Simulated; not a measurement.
## Band gap of Te2Pt (1T monolayer) from density functionals to GW

Aim: the gap of Te2Pt (1T monolayer) at several levels of theory on one structure, with the time that each takes.

Method: density functionals, hybrids and G0W0, plane waves, PAW.

This is a report of a sequence of runs, with most program output left out.

In doubt: masses and optical values from hybrid runs of this build are listed as unsure, which bears on the screening that GW takes from such a start.

## 1. Starting point

The cell holds 3 atoms: 1 Pt and 2 Te. Cell: a = 4.027 Å, b = 4.027 Å, c = 28.700 Å, α = 90.0°, β = 90.0°, γ = 120.0°. Vacuum lies along c.

The structure was relaxed with PBE. The runs that relaxed it are not among those shown. Spin-orbit coupling is left out unless a step names it. The Coulomb interaction is cut off across the vacuum.

The logs state that the PAW files were generated under PBE.

## 2. PBE on the 6×6×1 mesh

Levels along a band path and on the mesh show where this functional puts the band edges.

This step: DFT, PBE, plane waves, PAW; PAW set soft_1.

Contents of input.yaml:

```yaml
crystal:
  lattice:
    - [4.0267128038, 0.0, 0.0]
    - [-2.0133564019, 3.4872355818, 0.0]
    - [0.0, 0.0, 28.7]
  atoms:
    - { symbol: Pt, position: [0.0, 0.0, 0.5] }
    - { symbol: Te, position: [0.3333333333, 0.6666666667, 0.5483232634] }
    - { symbol: Te, position: [0.6666666667, 0.3333333333, 0.4516767366] }
  periodic: [true, true, false]
kpoints:
  mp_grid: { grid: [6, 6, 1] }
  band_path:
    path:
      - [0, 0, 0]
      - [0.5, 0, 0]
      - [0.3333333333333, 0.3333333333333, 0]
      - [0, 0, 0]
    npoints: 10
hamiltonian:
  xc: pbe
  pseudopotentials: { kind: paw, paw: { folder: soft_1 } }
scf:
  occupations: { method: fermi_dirac, width: 0.02 }
  n_extra_bands: 5
output:
  eigenvalues: true
  forces: true
  stress: true
  write_density: true
  write_potential: true
  elf: true
  volumetric_format: npy
```

Started as:

```sh
$ dft run input.yaml --threads 4 --pin off --max-ram 17510MiB --backend cpu --events-out ev --progress --plain --runs-dir out
```

Elapsed: 4.2 s, on 4 threads of Arm Neoverse V1, shared host; peak memory 0.69 GiB; 16 s of CPU time.

This step gave:

| Property | Result |
| --- | --- |
| filled bands | 25 |
| gap | 0.7993 eV |
| valence top at | Γ |
| conduction bottom at | k = (0.200, 0.000, 0.000) |
| least direct gap | 1.021 eV |
| cell height | 28.7 Å |
| thickness between outer atoms | 2.774 Å |
| ionisation potential (top face) | 4.795 eV |
| electron affinity (top face) | 3.996 eV |

Over mesh and path the gap is 0.799 eV, from k = Γ to k = (0.200, 0.000, 0.000). The least direct gap found is 1.021 eV, at k = (0.200, 0.000, 0.000). On the 6×6×1 mesh alone the same run gives 0.997 eV, so that mesh misses an edge of PBE: 0.997 − 0.799 = +0.198 eV. The program's warnings for this run: xc potential rough in thin density.

## 3. PBE+SOC on the 6×6×1 mesh

This run has two-component orbitals with spin-orbit coupling.

This step: DFT, PBE with spin-orbit coupling, plane waves, PAW; PAW set soft_1.

input.yaml, the sections that differ from step 2:

```yaml
hamiltonian:
  xc: pbe
  pseudopotentials: { kind: paw_fr, paw: { folder: soft_1 } }
scf:
  occupations: { method: fermi_dirac, width: 0.02 }
  n_extra_bands: 10
magnetization:
  noncollinear: true
  spin_orbit: true
output:
  eigenvalues: true
  forces: true
  stress: true
# crystal, kpoints: as in step 2
```

Wall time 52 s (4 threads); peak memory 1.7 GiB; 3.4 min of CPU time.

Numbers from this step:

* filled bands: 50
* gap: 0.4171 eV
* valence top at: Γ
* conduction bottom at: k = (0.233, 0.233, 0.000)
* least direct gap: 0.8545 eV
* cell height: 28.7 Å
* thickness between outer atoms: 2.774 Å
* ionisation potential (top face): 4.400 eV
* electron affinity (top face): 3.983 eV

Over mesh and path the gap is 0.417 eV, from k = Γ to k = (0.233, 0.233, 0.000). The least direct gap found is 0.854 eV, at k = (0.200, 0.000, 0.000). PBE+SOC against PBE: 0.417 − 0.799 = −0.382 eV. Mesh, set of files and cutoff are the same, but the conduction bottom lies at another k point, so this need not be the shift of one pair of states.

## 4. HSE06 on the 3×3×1 mesh

HSE06 mixes in a quarter of exact exchange at short range.

This step: DFT, HSE06, plane waves, PAW; PAW set soft_1.

Contents of input.yaml:

```yaml
crystal:
  lattice:
    - [4.0267128038, 0.0, 0.0]
    - [-2.0133564019, 3.4872355818, 0.0]
    - [0.0, 0.0, 28.7]
  atoms:
    - { symbol: Pt, position: [0.0, 0.0, 0.5] }
    - { symbol: Te, position: [0.3333333333, 0.6666666667, 0.5483232634] }
    - { symbol: Te, position: [0.6666666667, 0.3333333333, 0.4516767366] }
  periodic: [true, true, false]
kpoints:
  mp_grid: { grid: [3, 3, 1] }
  band_path:
    path:
      - [0.0, 0.0, 0.0]
      - [0.5, 0.0, 0.0]
      - [0.3333333333, 0.3333333333, 0.0]
      - [0.2, 0.0, 0.0]
    npoints: 1
hamiltonian:
  xc: hse06
  pseudopotentials: { kind: paw, paw: { folder: soft_1 } }
scf:
  occupations: { method: fixed }
  n_extra_bands: 5
  convergence: { dr2_threshold: 1.0e-10 }
output:
  eigenvalues: true
```

Wall time 56 s (4 threads); peak memory 2.6 GiB.

Numbers from this step:

| Item | Value |
| --- | --- |
| gap | 1.204 eV |
| valence top at | Γ |
| conduction bottom at | k = (0.200, 0.000, 0.000) |
| least direct gap | 1.416 eV |
| ionisation potential (top face) | 4.993 eV |
| electron affinity (top face) | 3.789 eV |
| exact-exchange fraction | 0.25 |

Over mesh and listed points the gap is 1.204 eV, from k = Γ to k = (0.200, 0.000, 0.000). The least direct gap found is 1.416 eV, at k = (0.200, 0.000, 0.000). On the 3×3×1 mesh alone the same run gives 1.560 eV, so that mesh misses an edge of HSE06: 1.560 − 1.204 = +0.356 eV. HSE06 against PBE: 1.204 − 0.799 = +0.405 eV. The runs also differ in mesh (6×6×1 and 3×3×1), so how much of this comes from the functional alone is not known.

## 5. PBE0 on the 3×3×1 mesh

PBE0 mixes in a quarter of exact exchange at all distances.

This step: DFT, PBE0, plane waves, PAW; PAW set soft_1.

Changes to input.yaml since step 4:

```diff
@@ -20,3 +20,3 @@
 hamiltonian:
-  xc: hse06
+  xc: pbe0
   pseudopotentials: { kind: paw, paw: { folder: soft_1 } }
@@ -25,3 +25,2 @@
   n_extra_bands: 5
-  convergence: { dr2_threshold: 1.0e-10 }
 output:
```

The job ended after 62 s (4 threads; peak memory 2.5 GiB).

Numbers from this step:

| Property | Result |
| --- | --- |
| gap | 1.710 eV |
| valence top at | Γ |
| conduction bottom at | k = (0.200, 0.000, 0.000) |
| least direct gap | 1.807 eV |
| ionisation potential (top face) | 5.327 eV |
| electron affinity (top face) | 3.617 eV |
| exact-exchange fraction | 0.25 |

Over mesh and listed points the gap is 1.710 eV, from k = Γ to k = (0.200, 0.000, 0.000). The least direct gap found is 1.807 eV, at k = (0.200, 0.000, 0.000). On the 3×3×1 mesh alone the same run gives 2.228 eV, so that mesh misses an edge of PBE0: 2.228 − 1.710 = +0.518 eV. PBE0 against HSE06: 1.710 − 1.204 = +0.506 eV, with the same mesh, files and cutoff, and both edges at the same k points.

## 6. G0W0@PBE, 6×6×1 mesh, 781 empty bands, screening to 90 eV, PAW set soft_1 files

G0W0 replaces the xc potential by a self-energy built once from the orbitals of the start. Levels are corrected in the window of bands that the input names, at points of the mesh.

This step: G0W0 on PBE, plane waves, PAW; PAW set soft_1.

Contents of input.yaml:

```yaml
crystal:
  lattice:
    - [4.0267128038, 0.0, 0.0]
    - [-2.0133564019, 3.4872355818, 0.0]
    - [0.0, 0.0, 28.7]
  atoms:
    - { symbol: Pt, position: [0.0, 0.0, 0.5] }
    - { symbol: Te, position: [0.3333333333, 0.6666666667, 0.5483232634] }
    - { symbol: Te, position: [0.6666666667, 0.3333333333, 0.4516767366] }
  periodic: [true, true, false]
kpoints:
  mp_grid: { grid: [6, 6, 1] }
hamiltonian:
  xc: pbe
  pseudopotentials: { kind: paw, paw: { folder: soft_1 } }
scf:
  occupations: { method: fixed }
  convergence: { dr2_threshold: 1.0e-10 }
gw:
  n_empty_bands: 781
  ecut_chi: 90.0
  qp_bands: [v2, c2]
  qp_kpoints: band_edges
  screening: { model: contour_deformation }
```

Elapsed: 11 min, on 4 threads; peak memory 5.9 GiB.

This step gave:

```
bands summed                                    : 806
plane waves in the screening matrix             : 783
G0W0 gap over the corrected points              : 1.617 eV
k of the valence top                            : 0, 0, 0
k of the conduction bottom                      : 0, 0.1667, 0
starting gap on the mesh                        : 0.9965 eV
Z at the valence top                            : 0.6960
Z at the conduction bottom                      : 0.6975
least direct G0W0 gap over the corrected points : 1.911 eV
```

Over 6 of 7 irreducible mesh points the G0W0 gap is 1.617 eV, from k = Γ to k = (0.000, 0.167, 0.000). The PBE gap of this run on the mesh is 0.996 eV. The two states that bound the G0W0 gap lie that far apart at the start, so the correction of the gap is 1.617 − 0.996 = +0.621 eV.

## 7. G0W0@HSE06, 6×6×1 mesh, 363 empty bands, screening to 54 eV, PAW set soft_1 files

This step: G0W0 on HSE06, plane waves, PAW; PAW set soft_1.

Changes to input.yaml since step 6:

```diff
@@ -13,3 +13,3 @@
 hamiltonian:
-  xc: pbe
+  xc: hse06
   pseudopotentials: { kind: paw, paw: { folder: soft_1 } }
@@ -17,6 +17,5 @@
   occupations: { method: fixed }
-  convergence: { dr2_threshold: 1.0e-10 }
 gw:
-  n_empty_bands: 781
-  ecut_chi: 90.0
+  n_empty_bands: 363
+  ecut_chi: 54.0
   qp_bands: [v2, c2]
```

It took 8.4 min on 4 threads; peak memory 11 GiB; 32 min of CPU time.

Numbers from this step:

- bands summed: 388
- plane waves in the screening matrix: 389
- G0W0 gap over the corrected points: 1.863 eV
- k of the valence top: 0, 0, 0
- k of the conduction bottom: 0, 0.1667, 0
- starting gap on the mesh: 1.401 eV
- Z at the valence top: 0.7393
- Z at the conduction bottom: 0.7397
- least direct G0W0 gap over the corrected points: 2.209 eV

Over 6 of 7 irreducible mesh points the G0W0 gap is 1.863 eV, from k = Γ to k = (0.000, 0.167, 0.000). The HSE06 gap of this run on the mesh is 1.401 eV. The two states that bound the G0W0 gap lie that far apart at the start, so the correction of the gap is 1.863 − 1.401 = +0.462 eV. G0W0@HSE06 against G0W0@PBE with 388 bands (a further run, in the table below): 1.863 − 1.549 = +0.314 eV, with the same mesh, files and cutoffs, and both edges at the same k points.

## 8. Gap and time by level

Each gap is the least one over the points named; times are wall times on shared hosts, not benchmarks. A G0W0 time includes the run's own self-consistent start. Runs with listed points see these and the mesh alone, so an edge that moves elsewhere is missed. Rows marked * are further runs, not shown as steps, whose inputs differ from the G0W0 step on the same start in the columns given; solver thresholds can differ too.

| level | mesh | files, cutoff | bands summed, screening | points | gap (eV) | valence top | conduction bottom | least direct gap (eV) | time |
| --- | --- | --- | --- | --- | --- | --- | --- | --- | --- |
| PBE | 6×6×1 | soft_1 PAW, 420 eV | - | mesh and path | 0.799 | Γ | (0.200, 0.000, 0.000) | 1.021 | 4.2 s |
| PBE+SOC | 6×6×1 | soft_1 PAW, 420 eV | - | mesh and path | 0.417 | Γ | (0.233, 0.233, 0.000) | 0.854 | 52 s |
| HSE06 | 3×3×1 | soft_1 PAW, 420 eV | - | mesh and listed points | 1.204 | Γ | (0.200, 0.000, 0.000) | 1.416 | 56 s |
| PBE0 | 3×3×1 | soft_1 PAW, 420 eV | - | mesh and listed points | 1.710 | Γ | (0.200, 0.000, 0.000) | 1.807 | 62 s |
| G0W0@PBE* | 6×6×1 | soft_1 PAW, 420 eV | 153, 27 eV | 6 of 7 irreducible mesh points | 1.420 | Γ | (0.000, 0.167, 0.000) | 1.760 | 37 s |
| G0W0@PBE* | 6×6×1 | soft_1 PAW, 420 eV | 388, 54 eV | 6 of 7 irreducible mesh points | 1.549 | Γ | (0.000, 0.167, 0.000) | 1.859 | 2.5 min |
| G0W0@PBE | 6×6×1 | soft_1 PAW, 420 eV | 806, 90 eV | 6 of 7 irreducible mesh points | 1.617 | Γ | (0.000, 0.167, 0.000) | 1.911 | 11 min |
| G0W0@PBE* | 3×3×1 | soft_1 PAW, 420 eV | 388, 54 eV | all 3 irreducible mesh points | 1.846 | Γ | (0.333, 0.333, 0.000) | 2.989 | 35 s |
| G0W0@HSE06 | 6×6×1 | soft_1 PAW, 420 eV | 388, 54 eV | 6 of 7 irreducible mesh points | 1.863 | Γ | (0.000, 0.167, 0.000) | 2.209 | 8.4 min |

## 9. What came out

* PBE, over mesh and path: 0.799 eV
* PBE+SOC, over mesh and path: 0.417 eV
* HSE06, over mesh and listed points: 1.204 eV
* PBE0, over mesh and listed points: 1.710 eV
* G0W0@PBE (806 bands, 6×6×1), over 6 of 7 irreducible mesh points: 1.617 eV
* G0W0@HSE06, over 6 of 7 irreducible mesh points: 1.863 eV
* known limits: finite bands, screening cutoff and k mesh; no spin-orbit coupling in G0W0; no spin polarisation; screening cutoff under 40 eV in some runs

What this shows: The rows run from 0.417 eV (PBE+SOC) to 1.863 eV (G0W0@HSE06). They differ in mesh, bands and screening cutoff of G0W0 and the points over which the gap was sought as well as in level, so only pairs that share these are like for like. PBE0 against HSE06: 1.710 − 1.204 = +0.506 eV, with the same mesh, files and cutoff, and both edges at the same k points. G0W0@HSE06 against G0W0@PBE with 388 bands: 1.863 − 1.549 = +0.314 eV, with the same mesh, files and cutoffs, and both edges at the same k points. G0W0@PBE (806 bands, 6×6×1) moves the gap of its own start on the mesh by 1.617 − 0.996 = +0.621 eV, between the same two levels. Over mesh and path, PBE puts the conduction bottom at k = (0.200, 0.000, 0.000), where no G0W0 correction was computed. The G0W0 gap over the whole zone is therefore not known from this run; at its settings it can only be equal to or under the 1.617 eV found, and no correction is carried over from another point. For the start itself the gap is 0.799 eV over mesh and path and 0.996 eV on the mesh of the G0W0 run. G0W0@HSE06 moves the gap of its own start on the mesh by 1.863 − 1.401 = +0.462 eV, between the same two levels. Over mesh and listed points, HSE06 puts the conduction bottom at k = (0.200, 0.000, 0.000), where no G0W0 correction was computed. The G0W0 gap over the whole zone is therefore not known from this run; at its settings it can only be equal to or under the 1.863 eV found, and no correction is carried over from another point. For the start itself the gap is 1.204 eV over mesh and listed points and 1.401 eV on the mesh of the G0W0 run, in runs that differ in mesh (3×3×1 and 6×6×1). What spin-orbit coupling does to the G0W0 levels was not computed, so no sum with the G0W0 gap is formed. For G0W0@PBE: from 153 bands and 27 eV to 806 bands and 90 eV the gap moves by 1.617 − 1.420 = +0.197 eV (rung by rung 1.420, 1.549, 1.617 eV); bands and screening cutoff rise together, so their parts are not told apart. A line in one over the bands through the two highest rungs gives 1.617 + (1.617 − 1.549) × 388 / (806 − 388) = 1.680 eV, and through the pair below 1.549 + (1.549 − 1.420) × 153 / (388 − 153) = 1.633 eV. The two differ by 0.047 eV, not under the 0.030 eV asked, so the law does not hold well over these rungs and the limit is not known. The other G0W0 rows are shown at one basis each (388 bands), so their distance from the limit is not known here. With the 3×3×1 mesh in place of the 6×6×1 mesh and all else as in the G0W0@PBE row with 388 bands, the gap differs by 1.846 − 1.549 = +0.297 eV, and that of the start by 1.070 − 0.997 = +0.073 eV; an edge lies at another k point, so this need not be the shift of one pair of states. The G0W0 runs are scalar-relativistic. The runs have no spin polarisation, and the cell holds Pt; whether a magnetic state lies lower is not shown here. Where d states form a band edge, one-shot GW is known to depend on its start; the orbital character of the edges was not analysed here. G0W0 is shown with one set of atomic data (soft_1 PAW), so the error from the files is not known here. A screening cutoff under 40 eV is crude: G0W0@PBE with 153 bands at 27 eV. Failed or unusable runs of this series, left out of the table: G0W0@PBE (6×6×1 mesh, soft_1 PAW files, 420 eV, 1435 empty bands) reached its time limit after 25 min.

[Paths, hosts, dates, memory and timing lines, banners, echoed tables and standing remarks are left out of the program output.]

[Logs are printed without paths, hosts, clocks, repeated set-up lines and the standing remarks that a program may print on its own settings, such as how far it seeks lower states.]

[Runs of the session that timed out or met a known fault of the program may be left out.]

[Cells called generated may have been cut or substituted from an entry of the Crystallography Open Database or the Materials Project.]

[Hosts, paths, dates, database ids (printed as entryN), source tags and the programs' standing remarks are cut or masked in the printed files.]
